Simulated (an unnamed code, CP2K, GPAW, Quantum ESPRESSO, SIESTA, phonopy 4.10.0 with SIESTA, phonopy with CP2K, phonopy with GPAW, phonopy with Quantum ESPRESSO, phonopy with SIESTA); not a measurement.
# HfO2 (P-6m2): frozen phonons in the unit cell, part 3 of 3

Is this structure of HfO2 (P-6m2) stable at the zone centre, and do the programs agree?

Quantum ESPRESSO 7.5; DFT LDA, scalar-relativistic, plane waves, JTH PAW pseudopotentials (first level; the others are named where they enter).

So far, highest optical zone-centre mode (no LO-TO term) (cm⁻¹): step 5 (force constants by phonopy, Quantum ESPRESSO LDA (own cell)) 716; step 8 (force constants by phonopy, GPAW LDA (own cell)) 717; step 12 (force constants by phonopy, CP2K LDA DZVP-MOLOPT-SR-GTH) 716.

**15. Forces on displaced atoms, SIESTA LDA DZP**

Level of this step: DFT LDA, numerical atomic orbitals (DZP), PseudoDojo norm-conserving pseudopotentials converted to PSML (SIESTA).

In this tall cell the chosen directions point almost along c, so the in-plane shifts are only some thousandths of an Å and the in-plane and shear modes carry more noise.

File forces.py:

```python
import os
import numpy as np
from ase.io import read, write
from ase.units import Rydberg
from ase.calculators.siesta import Siesta
from ase.calculators.siesta.parameters import Species
from glob import glob

def calculator(label):
    return Siesta(label='siesta', directory=label, command='mpirun -n 2 siesta < PREFIX.fdf > PREFIX.out', xc='PW92', basis_set='DZP',
                  energy_shift=0.002 * Rydberg, mesh_cutoff=800 * Rydberg, spin='non-polarized', pseudo_path=os.path.abspath('pseudo'), symlink_pseudos=True,
                  species=[Species(symbol=e, basis_set='DZP', pseudopotential=e + '.psml') for e in ['Hf', 'O']],
                  fdf_arguments={'kgrid.MonkhorstPack': ['9 0 0 0.0', '0 9 0 0.0', '0 0 1 0.0'], 'SCF.DM.Tolerance': 1e-6, 'MaxSCFIterations': 200, 'SCF.MustConverge': True,
                                 'ElectronicTemperature': '0.01 eV', 'SCF.Mixer.Weight': 0.2, 'SCF.Mixer.History': 8, 'Diag.ParallelOverK': True,
                                 'Grid.CellSampling': ['0.5 0.5 0.0', '0.5 0.0 0.5', '0.0 0.5 0.5']})

forces = []
for name in sorted(glob('POSCAR-*')):
    atoms = read(name, format='vasp')
    atoms.calc = calculator(name.replace('POSCAR', 'disp'))
    forces.append(atoms.get_forces())
    print(name, 'energy', round(atoms.get_potential_energy(), 6), 'eV  largest force', round(float(abs(forces[-1]).max()), 5), 'eV/A', flush=True)
np.save('forces.npy', np.array(forces))
```

File POSCAR:

```
Hf O 
 1.0000000000000000
     3.0509342947592222    0.0000000000000000    0.0000000000000000
    -1.5254671223796110    2.6421866189724037    0.0000000000000000
     0.0000000000000000    0.0000000000000000   20.0000000000000000
 Hf  O  
   1   2
Direct
  0.3333333333333333  0.6666666666666666  0.5000000000000000
  0.6666666666666666  0.3333333333333333  0.5578712000000000
  0.6666666666666666  0.3333333333333333  0.4421288000000000
```

File displace.py:

```python
import phonopy
from phonopy.interface.calculator import read_crystal_structure, write_supercells_with_displacements

cell, info = read_crystal_structure('POSCAR', interface_mode='vasp')
ph = phonopy.Phonopy(cell, supercell_matrix=[1, 1, 1], primitive_matrix='P')
ph.generate_displacements(distance=0.02)
write_supercells_with_displacements('vasp', ph.supercell, ph.supercells_with_displacements)
ph.save('phonopy_disp.yaml')
print(len(ph.supercells_with_displacements), 'displaced supercells of', len(ph.supercell), 'atoms')
```

Started as:

```console
python displace.py
python forces.py
```

The program printed:

```text
POSCAR-001 energy -2437.278867 eV  largest force 0.64927 eV/A
POSCAR-002 energy -2437.280849 eV  largest force 0.45198 eV/A
POSCAR-003 energy -2437.280736 eV  largest force 0.46824 eV/A
```

Numbers from this step:

```yaml
net_force_left_over_by_displaced_cell: 1.60e-4, 6.70e-4, 3.70e-4 eV/Å
```

The largest force components lie between 0.45 and 0.65 eV/Å.

**16. Force constants by phonopy, SIESTA LDA DZP**

File phonons.py:

```python
import numpy as np
import phonopy

ph = phonopy.load('phonopy_disp.yaml', produce_fc=False, is_nac=False)
f = np.load('forces.npy')
ph.forces = f - f.mean(axis=1, keepdims=True)
ph.produce_force_constants()
ph.symmetrize_force_constants()
ph.run_qpoints([[0, 0, 0]])
print('THz', np.round(ph.qpoints.frequencies[0], 3))
ph.set_irreps([0, 0, 0], degeneracy_tolerance=0.05)
ph.show_irreps()
```

Started as:

```console
python phonons.py
```

The program printed:

```text
THz [-5.476 -5.476 -0.    -0.     0.    12.135 12.135 17.196 21.461]

-------------------------------
  Irreducible representations
-------------------------------
q-point: [0. 0. 0.]
Point group: -6m2
Point group at q-point: -6m2

Original rotation matrices:

     1         2         3         4         5         6
 --------  --------  --------  --------  --------  --------
  1  0  0  -1  1  0   0 -1  0   1  0  0  -1  1  0   0 -1  0
  0  1  0  -1  0  0   1 -1  0   0  1  0  -1  0  0   1 -1  0
  0  0  1   0  0 -1   0  0  1   0  0 -1   0  0  1   0  0 -1

     7         8         9        10        11        12
 --------  --------  --------  --------  --------  --------
[...]
Transformation matrix:

 1.000  0.000  0.000
 0.000  1.000  0.000
 0.000  0.000  1.000

Rotation matrices after transformation matrix:

     E        S3        C3        sgh       C3        S3
 --------  --------  --------  --------  --------  --------
[...]
C'2       sgv       C'2       sgv       C'2       sgv
 --------  --------  --------  --------  --------  --------
[...]
-1  0  0   1 -1  0   0  1  0  -1  0  0   1 -1  0   0  1  0
  0  0 -1   0  0  1   0  0 -1   0  0  1   0  0 -1   0  0  1

Character table:

  1 (  -5.476): E''
    ( 2,   0.0) ( 1,   0.0) ( 1, 180.0) ( 2, 180.0) ( 1, 180.0) ( 1,   0.0)
    ( 0,   0.0) ( 0,   0.0) ( 0,   0.0) ( 0,   0.0) ( 0,   0.0) ( 0,   0.0)

  3 (  -0.000): Not found. Try adjusting tolerance value in IRREPS.
    ( 3,   0.0) ( 2, 180.0) ( 0,   0.0) ( 1,   0.0) ( 0,   0.0) ( 2, 180.0)
[...]
6 (  12.135): E'
[...]
8 (  17.196): A2''
[...]
9 (  21.461): A1'
    ( 1,   0.0) ( 1,   0.0) ( 1,   0.0) ( 1,   0.0) ( 1,   0.0) ( 1,   0.0)
    ( 1,   0.0) ( 1,   0.0) ( 1,   0.0) ( 1,   0.0) ( 1,   0.0) ( 1,   0.0)
```

Numbers from this step:

```yaml
lowest_optical_zone_centre_mode: -182.7 cm⁻¹
```

No LO-TO term; unit eigenvectors of the mass-weighted matrix. The modes at Γ (shares of kinetic energy by element, %) (negative means imaginary):

```tsv
mode	frequency (cm⁻¹)	Hf %	O %
1	-182.7	0	100
2	-182.7	0	100
3	0.0	85	15
4	0.0	85	15
5	0.0	85	15
6	404.8	15	85
7	404.8	15	85
8	573.6	15	85
9	715.9	0	100
```

The highest optical mode goes from 715.7 cm⁻¹ in the first level to 715.9 cm⁻¹ in the same cell.

**17. Side by side: Quantum ESPRESSO LDA JTH PAW 50 (own cell) and SIESTA LDA DZP**

Modes are paired by rank here, not by symmetry.

Numbers from this step:

| Property | Result |
| --- | --- |
| root-mean-square difference | 13.94 cm⁻¹ |
| largest difference | 22.41 cm⁻¹ |

Mode numbers are those of the first run; the acoustic modes at Γ are left out. Frequencies side by side, by row:

```tsv
q (reciprocal lattice)	mode	Quantum ESPRESSO LDA JTH PAW 50 (own cell) (cm⁻¹)	SIESTA LDA DZP (cm⁻¹)
0 0 0	1	-160.3	-182.7
0 0 0	2	-160.3	-182.7
0 0 0	6	400.7	404.8
0 0 0	7	400.7	404.8
0 0 0	8	562.2	573.6
0 0 0	9	715.7	715.9
```

The largest difference on the solved modes is 22.4 cm⁻¹, 3.1 % of the first level's highest frequency, between 160i and 183i cm⁻¹ as paired by rank.

**18. All levels side by side**

Results are set side by side.

Optical modes at the zone centre, no LO-TO term. Levels:

```tsv
level	volume (Å³/atom)	highest (cm⁻¹)	median (cm⁻¹)	lowest optical (cm⁻¹)	imaginary modes
Quantum ESPRESSO LDA JTH PAW 50 (own cell)	53.74	715.7	400.7	-160.3	2
GPAW LDA 650 (own cell)	54.03	717.2	398.3	-163.2	2
CP2K LDA DZVP-MOLOPT-SR-GTH 1200	53.74	715.9	389	-206	2
SIESTA LDA DZP	53.74	715.9	404.8	-182.7	2
```

The highest mode spans 715.7 to 717.2 cm⁻¹ over the rows.

**19. Outcome**

```
space group after relaxation                                                : P-6m2
highest and lowest optical mode, Quantum ESPRESSO LDA JTH PAW 50 (own cell) : 716 and -160 cm⁻¹
highest and lowest optical mode, GPAW LDA 650 (own cell)                    : 717 and -163 cm⁻¹
highest and lowest optical mode, CP2K LDA DZVP-MOLOPT-SR-GTH 1200           : 716 and -206 cm⁻¹
highest and lowest optical mode, SIESTA LDA DZP                             : 716 and -183 cm⁻¹
highest optical zone-centre mode (no LO-TO term) (first level)              : 715.7 cm⁻¹
```

In words: With Quantum ESPRESSO LDA the optical modes of HfO2 at the zone centre run from 160i to 716 cm⁻¹, so the structure is a saddle point at this level. In the first level's cell, SIESTA LDA DZP misses Quantum ESPRESSO LDA JTH PAW 50 by 1.9 %, and CP2K LDA DZVP-MOLOPT-SR-GTH 1200, the farthest, misses it by 3.8 % of its highest frequency (root mean square). Each in its own relaxed cell, GPAW LDA 650 misses Quantum ESPRESSO LDA JTH PAW 50 by 0.33 % of its highest frequency (root mean square). Of the further levels GPAW LDA 650 (own cell) and SIESTA LDA DZP stand closest, 1.8 % apart by the same measure. Imaginary modes count as negative numbers here; near zero a small change of the force constants moves a frequency far, so these shares overstate differences in soft modes and another measure could rank the levels otherwise. Where modes are paired by rank, a crossing of modes can hide larger changes than these shares show. Every level has imaginary modes at the zone centre, so this structure is a saddle point. These are harmonic frequencies at zero temperature: anharmonic shifts and linewidths and thermal expansion are left out. Spin-orbit coupling is left out, which can matter for the heavy elements here. The sheet is repeated along c with vacuum between and no cut of the Coulomb interaction. The unnamed code's run uses PAW files made for PBE under another functional. The sheet was typed on a prototype.

[Host names and launcher messages were left out of these logs when they were recorded.]

[Logs are printed without paths, hosts, clocks, repeated set-up lines and the standing remarks that a program may print on its own settings, such as how far it seeks lower states.]

[Hosts, paths, dates, database ids (printed as entryN), source tags and the programs' standing remarks are cut or masked in the printed files.]
